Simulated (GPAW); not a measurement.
Entries from a set of simulations; values are calculated unless marked as measured.

```
! title: STM contrast on Li/Co(0001)
! method: GPAW, PAW setups; slab in vacuum (and 1 further level or step)
! program: GPAW 26.7.0
! settings of one run: mode pw, cutoff 400 eV, PBE, k mesh (14, 14), fermi-dirac smearing, smearing width 0.1 eV, nbands 300, dipole on, probe 4.8 Å, height 3.5 Å, STM (-2, -1, 1.5) V, collinear spin, starting moments 1.7 1.7 1.7 1.7 0 μB
! cost: 3 runs, 84 min in all on 1 thread of Arm Neoverse V1, shared host (the runs of this entry)
! notes: The images are of Tersoff-Hamann type: an s-wave tip, no tip-sample forces, heights closer than in a microscope. One magnetic start was tried; another order may lie lower. The in-plane lattice was kept as typed, which isn’t the functional’s own and leaves some strain; spin-orbit coupling and temperature are left out.
! work function, upper and lower face: 4.154 and 5.001 eV
! dipole along the normal: 0.0256 e Å
! corrugation at -2 V: 0.00386 Å
! corrugation at -1 V: 0.00356 Å
! corrugation at 1.5 V: 0.00797 Å
CELL_PARAMETERS angstrom
2.51000 0.00000 0.00000
1.25500 2.17372 0.00000
0.00000 0.00000 22.34577
ATOMIC_POSITIONS crystal
Co 0.66667 0.66667 0.31326
Co 0.00000 0.00000 0.40435
Co 0.66667 0.66667 0.49604
Co 0.00000 0.00000 0.58436
Li 0.66667 0.66667 0.67928
```

[Logs are printed without paths, hosts, clocks, repeated set-up lines and the standing remarks that a program may print on its own settings, such as how far it seeks lower states.]

[Hosts, paths, dates, database ids (printed as entryN), source tags and the programs' standing remarks are cut or masked in the printed files.]
